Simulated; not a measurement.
# A thicker film of GaP (110) from two thinner ones

In a field along its normal an insulating film takes a dipole p. Written as a length, p/(ε₀AE), it should grow by 1 − 1/ε for each ångström added.

How it was computed: unnamed code, plane waves with PAW datasets (the program's set soft_2), PBEsol; zincblende films relaxed at a bulk in-plane lattice constant near the measured one, then held in weak fields of both signs with a dipole correction (A is the cell's area, E the outer field).

| run | distance between the outer atoms (Å) | p/(ε₀AE) (Å) |
| --- | --- | --- |
| 5 units | 8.082 | 9.413 |
| 8 units | 13.854 | 14.654 |
| 12 units | 21.535 | ? |

Q: Estimate the withheld value from the rows shown.

Two rows fix a line: slope = (14.654 − 9.413) / (13.854 − 8.082) = 0.9080, intercept 2.0746. That slope means ε = 1/(1 − 0.9080) = 10.87. At 21.535 it gives 0.9080 × 21.535 + 2.0746 = 21.628 Å, beyond the rows fitted. Rounding of the rows alone allows about ±0.003 Å there; two rows can't show whether the line holds.

The run itself gives 21.611 Å: a miss of −0.017 Å, or 0.1 % of the value. The length is met to within 1 %, though ε is more sensitive than the length: the two thickest films give ε = 10.61.

**Limits.** This is the electronic response alone. A unit is one step of the cut along the normal (a plane, a pair of planes or a cell), and the layers relax along it, away from their bulk spacing where the functional's lattice constant differs from the one held.

Wall times in the study that this comes from, which may hold more runs than are used here (PBEsol, GaP, k-mesh 8×6×1, cutoff 420 eV), all on 4 threads of Arm Neoverse V1, shared host:

| run | atoms | runs | wall time |
| --- | --- | --- | --- |
| relaxation of atoms | 10 | 3 | 49 s to 1.8 min each |
| SCF | 10 | 3 | 24 to 27 s each |
| relaxation of atoms | 16 | 1 | 4.1 min |
| SCF | 16 | 3 | 58 to 66 s each |
| relaxation of atoms | 24 | 3 | 4.3 to 9.3 min each |
| SCF and DOS | 24 | 1 | 2.3 min |
| SCF | 24 | 2 | 2.4 min each |
